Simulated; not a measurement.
An input for the program (InS (GaSe-type monolayer)):

```yaml
crystal:
  lattice:
    - [3.9234735549, 0.0, 0.0]
    - [-1.9617367775, 3.3978277696, 0.0]
    - [0.0, 0.0, 33.6]
  atoms:
    - { symbol: In, position: [0.3333333333, 0.6666666667, 0.5420782541] }
    - { symbol: In, position: [0.3333333333, 0.6666666667, 0.4579217459] }
    - { symbol: S, position: [0.6666666667, 0.3333333333, 0.5770611383] }
    - { symbol: S, position: [0.6666666667, 0.3333333333, 0.4229388617] }
  periodic: [true, true, false]
kpoints:
  mp_grid: { grid: [6, 6, 1] }
hamiltonian:
  xc: pbe
  pseudopotentials: { kind: paw, paw: { folder: soft_1 } }
scf:
  occupations: { method: fixed }
gw:
  n_empty_bands: 472
  ecut_chi: 60.0
  qp_bands: [v2, c2]
  qp_kpoints: band_edges
  screening: { model: contour_deformation }
```

```sh
dft run input.yaml --threads 8 --pin off --max-ram 17510MiB --backend cpu --events-out ev --progress --plain --runs-dir out
```

Question: How long will it take on 8 threads of Arm Neoverse V1, shared host, and how much memory?

It took 3.5 min; on shared hardware allow 1.7 min to 7 min. Peak host memory was 9.4 GiB. The sizes that set the cost: 8873 plane waves a state, 7 irreducible k points, 491 bands summed, 505 plane waves in the screening and 9 SCF cycles.

The screening grows as filled bands × empty bands × pairs of k points, times the square of the screening basis for the matrix.

[Paths, hosts, dates, memory and timing lines, banners, echoed tables and standing remarks are left out of the program output.]

[Logs are printed without paths, hosts, clocks, repeated set-up lines and the standing remarks that a program may print on its own settings, such as how far it seeks lower states.]

[Runs of the session that timed out or met a known fault of the program may be left out.]

[Cells called generated may have been cut or substituted from an entry of the Crystallography Open Database or the Materials Project.]

[Hosts, paths, dates, database ids (printed as entryN), source tags and the programs' standing remarks are cut or masked in the printed files.]
